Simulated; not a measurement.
# YC3 (built on the InC3 structure): following an unstable mode

Aim: this structure of YC3 (built on the InC3 structure) is to be tested for unstable modes, and one is followed downhill.

Program: an electronic-structure code. Level of theory: DFT PBEsol, scalar-relativistic, plane waves, PAW. Values are calculated unless marked as measured.

The structure was built from a prototype and need not be the compound's stable phase.

**1. The structure**

The structure is cubic, space group Pm-3m (No. 221). Conventional cell: a = 3.493 Å, b = 3.493 Å, c = 3.493 Å, α = 90.00°, β = 90.00°, γ = 90.00°. Nearest to Y lie 12 C at 2.47 Å. Nearest to C lie 4 Y at 2.47 Å and 8 C at 2.47 Å. Farther neighbours, and contacts between anions beyond the nearest, are not listed.

**2. Response at finite wavevector**

Stability and thermal properties need the whole zone. Linear response on a 2×2×2 q mesh gives force constants as far as a supercell of that size would.

The input, input.yaml:

```yaml
crystal:
  lattice:
    - [3.4934150787, 0.0, 0.0]
    - [0.0, 3.4934150787, 0.0]
    - [0.0, 0.0, 3.4934150787]
  atoms:
    - { symbol: "Y", position: [0.0, 0.0, 0.0] }
    - { symbol: C, position: [0.0, 0.5, 0.5] }
    - { symbol: C, position: [0.5, 0.0, 0.5] }
    - { symbol: C, position: [0.5, 0.5, 0.0] }
kpoints:
  mp_grid: { grid: [10, 10, 10] }
hamiltonian:
  xc: pbesol
scf:
  occupations: { method: methfessel_paxton, width: 0.15 }
output:
  eigenvalues: true
phonons:
  method: dfpt
  qmesh: [2, 2, 2]
  temperatures: { t_max: 1000, t_step: 50 }
  qpath:
    path:
      - [[0.0, 0.0, 0.0], [0.0, 0.5, 0.0], [0.5, 0.5, 0.0], [0.0, 0.0, 0.0], [0.5, 0.5, 0.5], [0.0, 0.5, 0.0]]
      - [[0.5, 0.5, 0.5], [0.5, 0.5, 0.0]]
    npoints: 10
```

Launch:

```sh
$ dft run input.yaml --threads 8 --pin off --max-ram 14336MiB --backend cpu --events-out ev --progress --plain --runs-dir out
```

What it wrote:

```text
Engine: dft, x86_64-unknown-linux-gnu
Pseudopotentials: kind: paw
Pseudopotential: Y, paw, valence charge 11, recommended cutoff 420 eV (normal), Y.paw
Pseudopotential: C, paw, valence charge 4, recommended cutoff 420 eV (normal), C.paw
Functional definition: PBEsol
  exchange = pbesol_x
  correlation = pbesol_c
Crystal: 4 atoms, lattice volume = 42.633 Å³
Basis set: ecut = 420 eV, 847 PW (Γ), exchange–correlation on 48×48×48 points (8 copies of the dense FFT grid, shifted against one another)
Bands: 16, of which v1, the nominal top of the filled ones, is band 12 counted from 1 (11 counted from 0)
Symmetry: 48 space group operations
k-points: 56 of 1000
Non-local potential: Y, projectors of the file, l = 0: 3, l = 1: 2, l = 2: 2, l = 3: 1
Non-local potential: C, projectors of the file, l = 0: 2, l = 1: 2, l = 2: 1
PAW form: soft (Blöchl's): semilocal exchange-correlation on the pseudo side does not see the compensation charge
PAW frozen core: Y, regenerated for the run's functional, and the local potential with it (the file was generated under x = pbe(κ = 0.804, μ = 0.219515), c = pbe(β = 0.066725))
PAW frozen core: C, regenerated for the run's functional, and the local potential with it (the file was generated under x = pbe(κ = 0.804, μ = 0.219515), c = pbe(β = 0.066725))
PAW one-centre angular grid: Y, 590 points (default); XC on 64 Gauss nodes
PAW one-centre angular grid: C, 110 points (default); XC on 64 Gauss nodes
Initial density: superposition of atomic densities (neutral atoms: chi_scale 0, normalization atom), corrected by the library's trained network
Initial wavefunctions: pseudopotential atomic-orbital guess
Functional: x = pbesol(κ = 0.804, μ = 0.123457), c = pbesol(β = 0.046)
SCF iter   1: F=—  HF=-4527.045788 eV  |F-HF|=—  |Δ(HF+E_count)|=         —  Δρ=7.04e-3  dr2=1.61e-2  ethr=1.77e-3  ⟨swp⟩=5.4  Hψ=4137  notcnv=0
preconditioner: auto → none  [insulator: Δε(μ)=0.099 eV  Ē_g=12.029 eV  σ=0.150 eV  W_gap=0.52  n_scr=6 (ndim 8)  ℏωp=26.1 eV  f_vac=0.000  D(μ)=1.20/eV (n_scr^D=6)  ε∞_Penn≈5.7]
SCF iter   2: F=—  HF=-4527.038822 eV  |F-HF|=—  |Δ(HF+E_count)|=   6.97e-3  S|Δr|=    0.00e0  Δρ=1.96e-3  dr2=1.09e-3  ethr=6.98e-5  ⟨swp⟩=2.5  Hψ=1782  notcnv=0
SCF iter   3: F=—  HF=-4527.038578 eV  |F-HF|=—  |Δ(HF+E_count)|=   2.45e-4  S|Δr|=    0.00e0  Δρ=4.05e-4  dr2=4.40e-5  ethr=4.75e-6  ⟨swp⟩=2.3  Hψ=1260  notcnv=0
SCF iter   4: F=—  HF=-4527.038581 eV  |F-HF|=—  |Δ(HF+E_count)|=   3.59e-6  S|Δr|=    0.00e0  Δρ=1.49e-4  dr2=2.63e-6  ethr=1.91e-7  ⟨swp⟩=2.1  Hψ=1270  notcnv=0
SCF iter   5: F=—  HF=-4527.038589 eV  |F-HF|=—  |Δ(HF+E_count)|=   7.52e-6  S|Δr|=    0.00e0  Δρ=1.37e-5  dr2=6.52e-8  ethr=1.14e-8  ⟨swp⟩=2.4  Hψ=1561  notcnv=0
SCF iter   6: F=—  HF=-4527.038589 eV  |F-HF|=—  |Δ(HF+E_count)|=   2.78e-8  S|Δr|=    0.00e0  Δρ=4.18e-6  dr2=2.85e-9  ethr=2.83e-10  ⟨swp⟩=2.1  Hψ=1491  notcnv=0
SCF iter   7: F=—  HF=-4527.038589 eV  |F-HF|=—  |Δ(HF+E_count)|=  8.39e-10  S|Δr|=    0.00e0  Δρ=4.57e-7  dr2=6.71e-11  ethr=1.24e-11  ⟨swp⟩=2.1  Hψ=1508  notcnv=0
SCF iter   8: F=-4527.038589 eV  HF=-4527.038589 eV  |F-HF|=0.00e0  |Δ(HF+E_count)|=  1.09e-11  S|Δr|=    0.00e0  Δρ=4.08e-8  dr2=4.57e-13  ethr=1.00e-12  ⟨swp⟩=5.8  Hψ=3672  notcnv=0
SCF 1 converged in 8 iterations: F = -4527.038589 eV  dr2 = 4.57e-13
  greatest PAW one-centre occupation: 0.993 electrons in one spin orbital (limit 2), on the Y atom at site 0 (counted from 0), in its partial waves of l = 0
phonons: the bands overlap, so this run is a metal and interpolates without the dipole-dipole term. If the crystal is really an insulator or semiconductor, its LO-TO splitting is missing
NSCF: frozen V_eff on 56 k-points
NSCF: frozen V_eff on 216 k-points
DFPT response loops at q = (0, 0, 0) (fractional): preconditioner auto → Kerker (q_TF=auto, 2.462 Å⁻¹) (partly filled bands, converged f_vac=0.000); β = 1.00, the filter's whole step (`scf.mixing.beta` (0.50) is not read by the response loops under this deck's `scf.mixing.preconditioner`; to damp them name `kerker` or `kerker_dos`, under which they read `scf.mixing.beta`, and type it under 1.00, their step now; both keys bind the ground state too); Broyden in place of MSR1
NSCF: frozen V_eff on 432 k-points
DFPT response loops at q = (0, 0, -0.5) (fractional): mixed as the last ones told, above
NSCF: frozen V_eff on 432 k-points
DFPT response loops at q = (0, -0.5, -0.5) (fractional): mixed as the last ones told, above
NSCF: frozen V_eff on 432 k-points
DFPT response loops at q = (-0.5, -0.5, -0.5) (fractional): mixed as the last ones told, above
SCF converged after 8 iterations
Stability not checked: this state was not tested for a lower state beside it, because cold or Methfessel-Paxton smearing, or corrected tetrahedra, fill the levels in a way that the test cannot read (fill_not_monotonic; see scf.lower_state_search)
Free energy (F): -4527.038589 eV
Harris-Foulkes:  -4527.038589 eV  (|F-HF|=0.00e0)
Internal energy: -4527.041685 eV  (E = F + TS)
E sigma→0 (E₀):  -4527.039363 eV
Entropy (-TS):   0.003096 eV (0.774 meV/atom)
Fermi energy:    11.665295 eV
--- Per-component energies (eV) ---
  E_band       = -15.828371
  E_kinetic    = 548.342560
  E_local      = -589.548519  (includes V_loc(G=0)·N_el)
  E_nonlocal   = 135.624951
  E_hartree    = 165.593685
  E_xc         = -311.977070
  E_vxc        = -372.459155  (∫ρ·V_xc dr)
  E_paw        = -3054.846313  (= ΣΔE_a)
  E_vpaw       = -68.975602  (= ΣTr[D̂ρ^β])
  E_aug_tail   = 0.000010  (compensation charges beyond the density's cutoff)
  E_ewald      = -1420.443062
  E_core_change = 0.212074  (= ΣΔE_core)
  E_smearing   = 0.003096  (= −TS)
  E_closure    = 0.000000  (closes the sum)
  Σ components = -4527.038589   (vs F -4527.038589, Δ=0.00e0)
--- Band table (eV; the first three rows and the last of 56) ---
  k-point 0: bands = [... 8 lower, 8.5877, 8.5877, 12.5263, 12.5263, 12.5263, 16.0134, 16.0134, 16.0134]
  k-point 1: bands = [... 8 lower, 8.5536, 8.7792, 11.9845, 12.2587, 12.2587, 15.7425, 15.8739, 15.8739]
  k-point 2: bands = [... 8 lower, 8.4370, 9.3371, 10.9354, 11.8157, 11.8157, 15.2127, 15.5059, 15.5059]
  k-point 55: bands = [... 8 lower, 8.7519, 8.7519, 8.7519, 15.4956, 15.4956, 15.4956, 16.2234, 16.2234]
--- Phonons (Γ-DFPT): 3 representative perturbations + reference (Σ response iterations 9) ---
  ASR residual: 5.276e-5 → 0.000e0 eV/Å²; symmetrization residual: 2.754e-6 eV/Å²
  ASR residual per site (eV/Å²): 5.28e-5 3.97e-6 3.97e-6 3.97e-6
  Γ frequencies (cm⁻¹): -517.49 -517.49 -517.49 0.00 0.00 0.00 386.91 386.91 386.91 448.27 448.27 448.27
--- Phonons (arbitrary-q DFPT): 4 irreducible q on the 2×2×2 mesh ---
  q = [0.0000, 0.0000, 0.0000] (star 1, of the zone-centre solve; hermiticity 3.59e-7, symmetrization 8.11e-14): -517.49 -517.49 -517.49 -0.00 -0.00 0.00 386.91 386.91 386.91 448.27 448.27 448.27
  q = [0.0000, 0.0000, -0.5000] (star 3, 7 solved perturbations in 1332 linear systems a pass and spin channel, the states on 216 of 1000 k-point pairs; hermiticity 2.54e-7, symmetrization 8.61e-9): -517.85 -517.85 -322.34 120.31 120.31 226.66 343.63 343.63 393.34 407.50 422.75 422.75
  q = [0.0000, -0.5000, -0.5000] (star 3, 7 solved perturbations in 1332 linear systems a pass and spin channel, the states on 216 of 1000 k-point pairs; hermiticity 2.19e-7, symmetrization 5.35e-9): -424.39 -334.22 -277.06 113.05 150.08 150.08 188.60 372.32 372.32 454.66 454.66 477.73
  q = [-0.5000, -0.5000, -0.5000] (star 1, 3 solved perturbations in 468 linear systems a pass and spin channel, the states on 216 of 1000 k-point pairs; hermiticity 3.10e-7, symmetrization 1.09e-11): -797.80 -286.58 -286.58 -286.58 -243.27 -243.27 363.26 363.26 363.26 473.89 473.89 473.89
  sum rule: each row above includes the acoustic sum rule's correction from the zone centre's row sums; it moved no ω² by more than (0.40 cm⁻¹)²
  mesh force constants: q→R imaginary residual 1.64e-17; ASR residual 5.276e-5 → 0.000e0 eV/Å²; symmetrization residual 5.329e-15 eV/Å²
  interpolated dispersion: 62 rows × 12 modes
  density of states and harmonic sums: on the 18×18×18 q-mesh, interpolated from the force constants of a 2×2×2 supercell (no non-analytic term)
  largest difference from the sums on the solved wave vectors: F 1.66e-2 eV, S 2.50e-5 and C_V 1.41e-5 eV/K
  zero-point energy: 0.165362 eV/cell   skipped modes (ω ≤ 0): 857, of them read as no rigid motion or as one in doubt: 854 (3.849e0 modes/cell left out, lowest -797.80 cm⁻¹)   left out of the sums: 3.21e-1 of the cell's modes: C_V's classical limit lies that fraction below 3 k_B per atom; for a crystal, a wire or a layer, F and S can be off by more, and a phonons.interpolated_qmesh denser along its periods is the remedy for the sampling
```

It took 16 s on 8 threads of Intel Xeon 6975P-C (Granite Rapids), shared host; peak memory 0.79 GiB; 1.8 min of CPU time.

Read from the output:

```yaml
volume_per_atom: 10.66 Å³
gap_on_the_k_mesh: 0 eV
sum_rule_residual_before_enforcement: 5.28e-5 eV/Å²
lowest_frequency_on_the_path: -797.8 cm⁻¹
point_group: m-3m
highest_frequency_on_path_mesh_or_solved_points: 478.7 cm⁻¹
highest_optical_mode_at_the_zone_centre_no_lo_to_term: 448.3 cm⁻¹
lowest_optical_zone_centre_mode: -517.5 cm⁻¹
lowest_mode_on_the_q_mesh_acoustic_modes_at_gamma_apart: -797.8 cm⁻¹
```

Frequencies (cm⁻¹) solved at each irreducible wavevector; negative means imaginary. Frequencies by wavevector, by row:

```tsv
q in reciprocal lattice units	star	mode 1	mode 2	mode 3	mode 4	mode 10	mode 11	mode 12
0 0 0	1	-517.5	-517.5	-517.5	0	448.3	448.3	448.3
0 0 -0.5	3	-517.9	-517.9	-322.3	120.3	407.5	422.8	422.8
0 -0.5 -0.5	3	-424.4	-334.2	-277.1	113	454.7	454.7	477.7
-0.5 -0.5 -0.5	1	-797.8	-286.6	-286.6	-286.6	473.9	473.9	473.9
```

Interpolated from a 2×2×2 q mesh, rough between the solved points. The phonon branches at the labelled points (cm⁻¹):

```tsv
point	branch 1	branch 2	branch 3	branch 4	branch 9	branch 10	branch 11	branch 12
Γ	-518	-518	-518	0	387	448	448	448
halfway	-517	-517	-435	81	390	433	433	435
X	-518	-518	-322	120	393	408	423	423
halfway	-461	-439	-323	97	400	410	426	472
M	-424	-334	-277	113	372	455	455	478
halfway	-480	-467	-415	117	388	413	415	470
Γ	-518	-518	-518	0	387	448	448	448
halfway	-557	-371	-371	-78	361	439	461	461
R	-798	-287	-287	-287	363	474	474	474
halfway	-598	-310	-295	-179	370	442	462	472
X	-518	-518	-322	120	393	408	423	423
jump to R	-798	-287	-287	-287	363	474	474	474
halfway	-671	-261	-225	-209	369	467	467	476
M	-424	-334	-277	113	372	455	455	478
```

Symmetry leaves 4 wavevectors to solve. The lowest mode among them, the acoustic zeros apart, lies at q = (-0.5, -0.5, -0.5) and is imaginary, 797.8i cm⁻¹, so the energy falls along it.

**3. The mode frozen in, largest atomic shift 0 Å**

The mode followed lies at q = (0, 0, -0.5) with frequency 517.8i cm⁻¹ and is 2-fold degenerate, one of the unstable modes though not the softest. At small amplitude the pattern taken leaves space group no. 11 by a symmetry search on the positions. The undistorted cell that holds it gives the zero of energy on the same k mesh.

System of this step: YC3 (built on the InC3 structure). It takes space group Pm-3m (No. 221, cubic). Conventional cell: a = 3.493 Å, b = 3.493 Å, c = 3.493 Å, α = 90.00°, β = 90.00°, γ = 90.00°. Nearest to Y lie 12 C at 2.47 Å. C has 4 Y at 2.47 Å and 8 C at 2.47 Å nearest. Nearest to C lie 8 C at 2.47 Å and 4 Y at 2.47 Å. Farther neighbours, and contacts between anions beyond the nearest, are not listed.

The input, input.yaml:

```yaml
crystal:
  lattice:
    - [3.4934150787, 0.0, 0.0]
    - [0.0, 3.4934150787, 0.0]
    - [0.0, 0.0, 6.9868301574]
  atoms:
    - { symbol: "Y", position: [0.0, 0.0, 0.0] }
    - { symbol: "Y", position: [0.0, 0.0, 0.5] }
    - { symbol: C, position: [0.0, 0.5, 0.25] }
    - { symbol: C, position: [0.0, 0.5, 0.75] }
    - { symbol: C, position: [0.5, 0.0, 0.25] }
    - { symbol: C, position: [0.5, 0.0, 0.75] }
    - { symbol: C, position: [0.5, 0.5, 0.0] }
    - { symbol: C, position: [0.5, 0.5, 0.5] }
kpoints:
  mp_grid: { grid: [8, 8, 4] }
hamiltonian:
  xc: pbesol
scf:
  occupations: { method: methfessel_paxton, width: 0.15 }
output:
  forces: true
  stress: true
  eigenvalues: true
```

What it wrote:

```text
[...]
Crystal: 8 atoms, lattice volume = 85.267 Å³
Basis set: ecut = 420 eV, 1667 PW (Γ), exchange–correlation on 48×48×96 points (8 copies of the dense FFT grid, shifted against one another)
Bands: 31, of which v1, the nominal top of the filled ones, is band 23 counted from 1 (22 counted from 0)
Symmetry: 32 space group operations
[...]
k-points: 45 of 256
[...]
k-point 0: bands = [... 19 lower, 8.8036, 11.5269, 11.5269, 12.0000, 12.5257, 12.5257, 12.5257, 12.8116, ... 4 higher]
  k-point 1: bands = [... 19 lower, 9.2748, 10.9552, 11.5144, 11.5144, 11.7386, 12.1425, 12.1425, 13.7845, ... 4 higher]
  k-point 2: bands = [... 19 lower, 9.7364, 10.3975, 10.3975, 11.6571, 11.6571, 11.6571, 11.6571, 14.8622, ... 4 higher]
  k-point 44: bands = [... 19 lower, 8.9705, 8.9705, 8.9705, 13.9026, 13.9026, 13.9026, 13.9026, 14.6228, ... 4 higher]
[key lines of the parts left out:]
SCF converged after 5 iterations
Free energy (F): -9054.062102 eV
Fermi energy:    11.628474 eV
P = ⅓ Tr σ = 0.1574 GPa (1.574 kbar)
```

Elapsed: 0.5 s, on 8 threads; peak memory 0.53 GiB.

This step gave:

```yaml
pressure: 0.1574 GPa
energy_from_the_undistorted_cell: 0 meV/atom
```

The run ends at a pressure of 0.16 GPa.

**4. The mode frozen in, largest atomic shift 0.6 Å**

The atoms are moved along the unstable eigenvector, the largest shift by 0.6 Å, with the cell fixed.

input.yaml, the sections that differ from step 3:

```yaml
crystal:
  lattice:
    - [3.4934150787, 0.0, 0.0]
    - [0.0, 3.4934150787, 0.0]
    - [0.0, 0.0, 6.9868301574]
  atoms:
    - { symbol: "Y", position: [0.0, 0.0, 0.0] }
    - { symbol: "Y", position: [0.0, 0.0, 0.5] }
    - { symbol: C, position: [-0.1702177192, 0.4770963622, 0.25] }
    - { symbol: C, position: [0.1702177192, 0.5229036378, 0.75] }
    - { symbol: C, position: [0.5591488325, 0.0659117826, 0.25] }
    - { symbol: C, position: [0.4408511675, -0.0659117826, 0.75] }
    - { symbol: C, position: [0.5, 0.5, 0.0] }
    - { symbol: C, position: [0.5, 0.5, 0.5] }
# kpoints, hamiltonian, scf, output: as in step 3
```

What it wrote:

```text
[...]
Crystal: 8 atoms, lattice volume = 85.267 Å³
Basis set: ecut = 420 eV, 1667 PW (Γ), exchange–correlation on 48×48×96 points (8 copies of the dense FFT grid, shifted against one another)
Bands: 31, of which v1, the nominal top of the filled ones, is band 23 counted from 1 (22 counted from 0)
Symmetry: 4 space group operations
[...]
k-points: 102 of 256
[...]
k-point 0: bands = [... 19 lower, 10.1292, 10.3742, 11.0672, 11.5401, 11.7244, 11.7530, 12.4566, 13.4860, ... 4 higher]
  k-point 1: bands = [... 19 lower, 9.6963, 10.4612, 11.1484, 11.7451, 12.1726, 12.1967, 12.5028, 13.0453, ... 4 higher]
  k-point 2: bands = [... 19 lower, 9.6737, 11.1314, 11.1314, 11.9331, 11.9331, 12.4849, 12.4849, 12.9542, ... 4 higher]
  k-point 101: bands = [... 19 lower, 9.1675, 9.5123, 9.5123, 13.4686, 13.4686, 14.1374, 14.1374, 15.1381, ... 4 higher]
[key lines of the parts left out:]
SCF converged after 7 iterations
Free energy (F): -9057.209689 eV
Fermi energy:    11.689887 eV
P = ⅓ Tr σ = -2.3339 GPa (-23.339 kbar)
```

Elapsed: 1 s, on 8 threads; peak memory 0.64 GiB.

Numbers from this step:

| Quantity | Value |
| --- | --- |
| pressure | -2.334 GPa |
| energy from the undistorted cell | -393.5 meV/atom |

The energy, extrapolated to zero smearing, is -393.50 meV/atom against the undistorted cell.

The run ends at a pressure of -2.33 GPa, with forces up to 3.7 eV/Å.

**5. Energy along the mode, all amplitudes (two of the runs are shown above)**

An imaginary frequency means negative curvature, so the energy should fall and then rise again as anharmonic terms take over.

This step gave:

| Quantity | Value |
| --- | --- |
| depth at the lowest point sampled | 393.5 meV/atom |
| largest atomic shift at that point | 0.6 Å |

Energy from the parent against largest atomic shift:

```tsv
largest atomic shift (Å)	energy from the parent (meV/atom)
0.000	0
0.040	-2.92
0.080	-11.0
0.140	-31.3
0.220	-71.3
0.320	-138
0.450	-247
0.600	-394
```

Displacement at unit largest shift by atom:

```tsv
atom	x (Å)	y (Å)	z (Å)	size
Y1	0.000	0.000	0.000	0.000
Y2	0.000	0.000	0.000	0.000
C3	-0.991	-0.133	0.000	1.000
C4	0.991	0.133	0.000	1.000
C5	0.344	0.384	0.000	0.516
C6	-0.344	-0.384	0.000	0.516
C7	0.000	0.000	0.000	0.000
C8	0.000	0.000	0.000	0.000
```

The energy still falls at the last step, so the rise lies beyond the steps tried.

(Part 1 of 3 ends here.)

[Long decimals in the printed logs are rounded to 6 places.]

[Logs are printed without paths, hosts, clocks, repeated set-up lines and the standing remarks that a program may print on its own settings, such as how far it seeks lower states.]

[Hosts, paths, dates, database ids (printed as entryN), source tags and the programs' standing remarks are cut or masked in the printed files.]

[Where the starting crystal was built by hand or by swapping elements, it need not be the compound's stable phase.]
